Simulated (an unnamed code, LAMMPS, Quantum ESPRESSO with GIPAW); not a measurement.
# Melt-quench, DFT and GIPAW on a model amorphous hafnium silicate, part 3 of 3

LAMMPS, the unnamed code and Quantum ESPRESSO with GIPAW; PBE.

So far. Step 3 (Field gradients): Electrostatic potential energy in the bc plane at fractional x = 0.393, with atoms of Hf and Si and O within 0.2 Å of it. With pseudopotentials it is smooth inside the atoms' cores, unlike the true potential.

### 5. Shieldings

Level of this step: DFT, PBE, plane-wave PAW (pslibrary 1.0.0 recipes), scalar-relativistic, GIPAW shieldings (Quantum ESPRESSO with GIPAW).

Linear response to a magnetic field of long wavelength gives the induced current, and from it the shielding tensor of every atom at once.

nmr.in

```
&inputgipaw
  job = 'nmr'
  prefix = 'x'
  tmp_dir = './tmp/'
  restart_mode = 'from_scratch'
  verbosity = 'low'
  q_gipaw = 0.01
  spline_ps = .true.
  conv_threshold = 1.0d-12
  use_nmr_macroscopic_shape = .false.
  pawproj(1) = .true.
  pawproj(2) = .true.
  pawproj(3) = .true.
/
```

The run is started by

```console
> mpirun -np 4 gipaw.x -in nmr.in > nmr.out
```

What it wrote:

```text
[banner, memory and clock lines left out]
[a note of our patched build left out]

     Parallelizing q-star over 1 images

     IMPORTANT: XC functional enforced from input :
     Exchange-correlation= PBE
                           (   1   4   3   4   0   0   0)
     Any further DFT definition will be discarded
     Please, verify this is what you really want

     Check: negative core charge=   -0.000002
[...]
projs nearly linearly dependent: l=0  n1,n2= 1, 2  s=  0.99147778
[...]
alpha_pv=    121.0342 eV

     spline_ps is .false., expect some extrapolation errors

     q-space interpolation up to    60.00 Rydberg

     GIPAW job: nmr
     NMR macroscopic correction: no
[...]
Computing the magnetic susceptibility     isolve=0    ethr=  0.1000E-11
     Starting from scratch
     k-point #    1 of     4      pool #  1
[...]
End of magnetic susceptibility calculation

     f-sum rule (1st term):
          -195.9311         -0.0065         -0.0113
            -0.0066       -195.9571          0.0019
            -0.0110          0.0019       -195.9592

     f-sum rule (2nd term):
            -4.1306          0.0060          0.0090
             0.0060         -4.1068         -0.0008
             0.0091         -0.0008         -4.1253

     f-sum rule (should be  -200.0972):
          -200.0617         -0.0005         -0.0023
            -0.0006       -200.0640          0.0012
            -0.0019          0.0011       -200.0846

[... susceptibilities left out ...]
     Contributions to the NMR chemical shifts: -------------------------------

     Macroscopic shape contribution in ppm:                    0.00
             0.0000          0.0000          0.0000
             0.0000          0.0000          0.0000
             0.0000          0.0000          0.0000

     Core contribution in ppm:

     Atom  1  Hf  pos: (  0.058926  0.082250  0.189430)  core sigma:        8993.60
     Atom  2  Hf  pos: (  0.369744  1.041470  0.530684)  core sigma:        8993.60
     Atom  3  Hf  pos: (  0.115657  0.687875  0.190410)  core sigma:        8993.60
     Atom  4  Si  pos: (  0.372007  0.753360  0.884766)  core sigma:         837.79
     Atom  5  Si  pos: (  0.874170  0.281672  0.808425)  core sigma:         837.79
     Atom  6  Si  pos: (  0.720053  0.533950  0.232898)  core sigma:         837.79
     Atom  7  Si  pos: (  0.951125  0.582729  0.538831)  core sigma:         837.79
     Atom  8  Si  pos: (  0.446321  0.350112  0.788144)  core sigma:         837.79
     Atom  9  Si  pos: (  0.839654  1.002568  0.573600)  core sigma:         837.79
     Atom 10  Si  pos: (  0.689427  0.876917  0.069890)  core sigma:         837.79
     Atom 11  Si  pos: (  0.479534  0.208710  0.094219)  core sigma:         837.79
     Atom 12  O   pos: (  0.897664  0.082830  0.715181)  core sigma:         271.07
     Atom 13  O   pos: (  0.116309  0.578078  0.438245)  core sigma:         271.07
     Atom 14  O   pos: (  0.409327  0.564712  0.780802)  core sigma:         271.07
     Atom 15  O   pos: (  0.352054  0.267171  0.971230)  core sigma:         271.07
     Atom 16  O   pos: (  0.661084  0.324323  0.812260)  core sigma:         271.07
[...]
Atom 33  O   pos: (  0.565553  0.843347  0.954634)  core sigma:         271.07

     Bare contribution in ppm:

     Atom  1  Hf  pos: (  0.058926  0.082250  0.189430)  bare sigma:          17.46
[...]
Atom  2  Hf  pos: (  0.369744  1.041470  0.530684)  bare sigma:          23.41
[...]
Atom  3  Hf  pos: (  0.115657  0.687875  0.190410)  bare sigma:          18.16
[...]
Atom  4  Si  pos: (  0.372007  0.753360  0.884766)  bare sigma:         -25.09
[...]
Atom  5  Si  pos: (  0.874170  0.281672  0.808425)  bare sigma:         -25.22
[...]
Atom  9  Si  pos: (  0.839654  1.002568  0.573600)  Total sigma:         439.59
[...]
Si      9    anisotropy:     18.59    eta:    0.7692
[...]
Atom 10  Si  pos: (  0.689427  0.876917  0.069890)  Total sigma:         420.33
[...]
Si     10    anisotropy:    -19.33    eta:    0.9405
[...]
Atom 11  Si  pos: (  0.479534  0.208710  0.094219)  Total sigma:         431.91
[...]
Si     11    anisotropy:     23.95    eta:    0.4946
[...]
Atom 12  O   pos: (  0.897664  0.082830  0.715181)  Total sigma:         204.13
[...]
O      12    anisotropy:     75.72    eta:    0.1483
[...]
Atom 13  O   pos: (  0.116309  0.578078  0.438245)  Total sigma:          33.23
[...]
O      13    anisotropy:    207.50    eta:    0.7047
[...]
Atom 14  O   pos: (  0.409327  0.564712  0.780802)  Total sigma:         211.95
[...]
O      14    anisotropy:     76.83    eta:    0.1354
[...]
Atom 15  O   pos: (  0.352054  0.267171  0.971230)  Total sigma:         198.43
[...]
O      15    anisotropy:     57.79    eta:    0.4570
[...]
Atom 16  O   pos: (  0.661084  0.324323  0.812260)  Total sigma:         204.50
[...]
O      16    anisotropy:     84.46    eta:    0.0052
[...]
Atom 17  O   pos: (  0.895650  0.536909  0.105148)  Total sigma:          17.78
[...]
O      17    anisotropy:    197.84    eta:    0.5304
[...]
Atom 18  O   pos: ( -0.004055  0.223702 -0.022552)  Total sigma:          36.31
[...]
O      18    anisotropy:    289.02    eta:    0.1394
[...]
Atom 19  O   pos: (  0.296126  0.892094  0.733498)  Total sigma:          37.62
[...]
O      19    anisotropy:    305.75    eta:    0.1894
[...]
Atom 20  O   pos: (  0.768863  0.499844  0.442570)  Total sigma:         186.18
[...]
O      20    anisotropy:    -44.27    eta:    0.3168
[...]
Atom 21  O   pos: (  0.915510  0.891635  0.078332)  Total sigma:          75.68
[...]
O      21    anisotropy:     43.43    eta:    0.4636
[...]
Atom 22  O   pos: (  0.618580  0.037969  0.094065)  Total sigma:         199.69
[...]
O      22    anisotropy:     73.29    eta:    0.2257
[...]
Atom 23  O   pos: (  0.315294  0.182914  0.238934)  Total sigma:          76.77
[...]
O      23    anisotropy:    121.45    eta:    0.5551
[...]
Atom 24  O   pos: (  0.624061  0.999106  0.534529)  Total sigma:          34.08
[...]
O      24    anisotropy:    355.62    eta:    0.1584
[...]
Atom 25  O   pos: ( -0.063781  0.083135  0.418470)  Total sigma:          25.46
[...]
O      25    anisotropy:    316.97    eta:    0.4406
[...]
Atom 26  O   pos: (  0.626012  0.734162  0.223403)  Total sigma:         177.97
[...]
O      26    anisotropy:     41.05    eta:    0.4179
[...]
Atom 27  O   pos: (  0.215224  0.909148  0.316342)  Total sigma:        -127.31
[...]
O      27    anisotropy:    166.10    eta:    0.6311
[...]
Atom 28  O   pos: (  0.911341  0.795172  0.592848)  Total sigma:         204.18
[...]
O      28    anisotropy:     77.00    eta:    0.2435
[...]
Atom 29  O   pos: (  0.367964  0.238834  0.618728)  Total sigma:          56.93
[...]
O      29    anisotropy:    265.71    eta:    0.0422
[...]
Atom 30  O   pos: (  0.980538  0.450137  0.712050)  Total sigma:         213.96
[...]
O      30    anisotropy:     70.48    eta:    0.3141
[...]
Atom 31  O   pos: (  0.581126  0.385817  0.161966)  Total sigma:         217.86
[...]
O      31    anisotropy:     87.12    eta:    0.0319
[...]
Atom 32  O   pos: (  0.237849  0.721529  1.055781)  Total sigma:          79.59
[...]
O      32    anisotropy:    295.04    eta:    0.1691
[...]
Atom 33  O   pos: (  0.565553  0.843347  0.954634)  Total sigma:         196.04
[...]
O      33    anisotropy:     67.39    eta:    0.0385
[...]
```

This build of gipaw.x prints that it isn't audited and that its numbers are no references by themselves.

The f-sum rule, a check on cutoff and mesh, is missed by at most 0.035 electrons on its diagonal, or 0.001 an atom.

### 6. NMR parameters atom by atom

To read the numbers as a spectroscopist would, each atom is sorted by its first and second neighbours.

Shifts follow from reference lines fitted to measured solids with this functional and these files. 29Si: δ = (307.6 − σ) / 1.246, zero at TMS, fitted to 11 measured sites in Al2Si2O5(OH)4, Al2SiO5, BaSiO3, Li2Si2O5, LiAlSi2O6, Mg3Si4O10(OH)2, Na2Si2O5, SiO2 and SrLi2SiO4 and others, with a scatter of 1.4 ppm (standard error over the points kept). Those crystals were relaxed in atoms and cell by the unnamed code on the PAW set used for this model (soft_1). The σ that goes into the line is σ_iso plus the shape term of a spherical sample, 6.6 ppm here. The silicon line rests on four-coordinate oxides alone. Of the shifts, some of 29Si (fitted from -108.5 to -68 ppm) lie beyond the fitted range, where the error can exceed the scatter.

The shieldings hold no macroscopic shape term. Neighbours count within bond cut-offs, each next neighbour once, also across a shared edge; Qn counts bridges to any network cation, and angles are those at anions between two network cations; modifiers count anions within a fixed reach (Li 2.6, Na and Ca 3.0, Sr 3.2, Ba 3.4, K 3.45 Å to O), and bonds to H stay out of an anion's mean; (×n) marks like atoms. Qn is a tetrahedron with n bridging anions; a number in brackets is a coordination number. C_Q is for 17O and 177Hf.

```csv
atom,surroundings,further,mean bond (Å),bridge angle (°),σ_iso (ppm),span (ppm),δ_iso (ppm),C_Q (MHz),η_Q
Hf1,Hf[5],"next 2 Hf, 4 Si (an anion bridges three) (a shared edge)",2.037,151,4600,2097,-,-3734.8,0.89
Hf2,Hf[5],"next 2 Hf, 4 Si (an anion bridges three) (a shared edge)",2.086,151,4884,529,-,1540.1,0.47
Hf3,Hf[5],"next 2 Hf, 4 Si (an anion bridges three) (a shared edge)",2.050,141,4683,1964,-,4045.2,0.50
Si4,Q4,"next 2 Hf, 2 Si",1.644,150,434.6,31.6,-107.2,-,-
Si5,Q4,"next 1 Hf, 3 Si",1.634,151,438.2,25.6,-110.1,-,-
Si6,Q4,"next 1 Hf, 3 Si",1.625,134,420.6,27.5,-96.0,-,-
Si7,Q4,"next 1 Hf, 3 Si",1.647,136,427.2,47.3,-101.3,-,-
Si8,Q4,"next 1 Hf, 3 Si",1.631,149,437.6,52.4,-109.6,-,-
Si9,Q4,"next 2 Hf, 2 Si",1.639,154,439.6,23.4,-111.2,-,-
Si10,Q4,"next 2 Hf, 3 Si (an anion bridges three)",1.646,137,420.3,25.4,-95.8,-,-
Si11,Q4,"next 2 Hf, 3 Si (an anion bridges three)",1.627,151,431.9,27.9,-105.1,-,-
O12,bridging Si-O-Si,-,1.638,143,204.1,79.5,-,-6.27,0.17
O13,bridging Hf-O-Si,-,1.826,126,33.2,256.2,-,-4.47,0.48
O14,bridging Si-O-Si,-,1.627,150,211.9,80.3,-,-6.52,0.14
O15,bridging Si-O-Si,-,1.637,129,198.4,66.6,-,-5.48,0.43
O16,bridging Si-O-Si,-,1.622,171,204.5,84.6,-,-6.66,0.11
O17,bridging Hf-O-Si,-,1.809,125,17.8,232.8,-,-3.09,0.39
O18,bridging Hf-O-Si,-,1.788,154,36.3,302.5,-,-3.83,0.24
O19,bridging Hf-O-Si,-,1.794,143,37.6,325.1,-,-4.12,0.11
O20,bridging Si-O-Si,-,1.641,123,186.2,48.9,-,-4.87,0.61
O21,O on 3 (HfHfSi),-,2.002,-,75.7,50.1,-,-4.65,0.43
O22,bridging Si-O-Si,-,1.638,156,199.7,78.8,-,-6.57,0.14
O23,O on 3 (HfHfSi),-,2.035,-,76.8,143.9,-,-3.86,0.90
O24,bridging Hf-O-Si,-,1.778,166,34.1,374.4,-,-4.32,0.09
O25,bridging Hf-O-Si,-,1.794,148,25.5,363.5,-,-4.00,0.29
O26,bridging Si-O-Si,-,1.642,120,178.0,46.8,-,-4.74,0.67
O27,O on 3 (HfHfHf),-,2.108,-,-127.3,201.0,-,-2.51,0.69
O28,bridging Si-O-Si,-,1.652,159,204.2,83.2,-,-7.20,0.19
O29,bridging Hf-O-Si,-,1.796,144,56.9,269.5,-,-4.38,0.09
O30,bridging Si-O-Si,-,1.646,137,214.0,77.9,-,-6.51,0.12
O31,bridging Si-O-Si,-,1.604,167,217.9,88.0,-,-6.38,0.11
O32,bridging Hf-O-Si,-,1.817,172,79.6,311.7,-,-4.42,0.19
O33,bridging Si-O-Si,-,1.650,136,196.0,68.3,-,-6.21,0.25
```

Gathered by surroundings (P_Q = |C_Q| (1 + η²/3)^½):

```csv
nucleus,surroundings,atoms,scale,mean (ppm),range (ppm),mean P_Q (MHz)
29Si,Q4,8,δ_iso,-104.5,-111.2 to -95.8,-
17O,O on 3 (HfHfHf),1,σ_iso,-127.3,-,2.70
17O,bridging Hf-O-Si,8,σ_iso,40.1,17.8 to 79.6,4.13
17O,O on 3 (HfHfSi),2,σ_iso,76.2,75.7 to 76.8,4.57
17O,bridging Si-O-Si,11,σ_iso,201.4,178.0 to 217.9,6.22
177Hf,Hf[5],3,σ_iso,4722,4600 to 4884,3335.23
```

Simulated spectrum: 29Si MAS at 12.5 kHz, 16.4 T (138.8 MHz), lines broadened by 4 ppm; rigid lattice, with dipolar and J couplings left out.

δ (ppm), intensity and a bar:
```
    -79.2       0.00 
    -80.6       0.00 
    -82.0       0.00 
    -83.3       0.00 
    -84.7       0.01 
    -86.1       0.01 
    -87.5       0.01 
    -88.9       0.02 
    -90.3       0.03 #
    -91.7       0.06 ##
    -93.1       0.20 ######
    -94.5       0.48 ##############
    -95.9       0.67 ####################
    -97.3       0.50 ###############
    -98.7       0.30 #########
   -100.1       0.33 ##########
   -101.5       0.40 ############
   -102.9       0.40 ############
   -104.3       0.47 ##############
   -105.7       0.60 ##################
   -107.1       0.71 #####################
   -108.4       0.86 ##########################
   -109.8       1.00 ##############################
   -110.0       1.00 ##############################
   -111.2       0.83 #########################
   -112.6       0.44 #############
   -114.0       0.16 #####
   -115.4       0.06 ##
   -116.8       0.03 #
   -118.2       0.02 
   -119.6       0.01 
   -121.0       0.01 
   -122.4       0.01 
   -123.8       0.01 
   -125.2       0.01 
   -126.6       0.00 
   -127.9       0.00
```

Well-separated maxima, weaker and overlapping ones left out (ppm: height): -95.9: 0.67, -110.0: 1.00.

### 7. What the settings change

One setting is changed on the same model to see how far the values hang on it.

Mean and r.m.s. change of σ_iso (ppm) by element against the run above.

```csv
run,Si mean,Si r.m.s.,O mean,O r.m.s.,Hf mean,Hf r.m.s.
"one k-point, (¼, ¼, ¼)",+0.6,0.9,+0.3,3.3,+3.6,15.8
```

### 8. Outcome

```yaml
non_bridging_anions_per_network_cation: 0.00
29si_in_q4: 8 atoms, mean δ_iso -104.5 ppm
17o_o_on_3_hfhfhf: 1 atom, mean σ_iso -127.3 ppm, mean P_Q 2.70 MHz
17o_bridging_hf_o_si: 8 atoms, mean σ_iso 40.1 ppm, mean P_Q 4.13 MHz
17o_o_on_3_hfhfsi: 2 atoms, mean σ_iso 76.2 ppm, mean P_Q 4.57 MHz
17o_bridging_si_o_si: 11 atoms, mean σ_iso 201.4 ppm, mean P_Q 6.22 MHz
177hf_hf_with_5_neighbours: 3 atoms, mean σ_iso 4722 ppm, mean P_Q 3335.23 MHz
```

In words: The 33 atoms fall into 6 classes of surroundings; 29Si covers δ_iso -111.2 to -95.8 ppm over Q4. Over the 8 sites of class Q4, δ_iso falls with the mean bridging angle, by 0.71 ppm for each degree (correlation -0.92; few points, so a rough guide). The cell grew by 5.6 % in volume. With one k-point, (¼, ¼, ¼) the shieldings of Hf move most, by 15.8 ppm r.m.s. A cell this small, quenched at 20 K/ps, samples local units but gives no reliable shares of them. The swapped cations sit on sites inherited from the quenched model, so the network has not adjusted to them beyond a local relaxation. In tests on four oxide crystals this set-up gave field gradients 4 to 9 % above those of a second PAW code at oxygen, and 6 % below at Al in corundum. Spin-orbit coupling is missing, which matters for the heavy atoms and their light neighbours. Semilocal functionals place the empty d states of Hf too low, which deshields neighbouring O and F too much. The k mesh (2×2×2, shifted) is coarse and was not converged for this cell.

[Banner, clock, file and message-heading lines were taken out of the pw.x and gipaw.x logs.]

[Logs are printed without paths, hosts, clocks, repeated set-up lines and the standing remarks that a program may print on its own settings, such as how far it seeks lower states.]

[Hosts, paths, dates, database ids (printed as entryN), source tags and the programs' standing remarks are cut or masked in the printed files.]

[Where a shifted k mesh is named, it is that of the shielding runs; field gradients and relaxations by the unnamed code can have run on the unshifted mesh.]

[This study's Quantum ESPRESSO runs used a patched development version (8.0dev).]
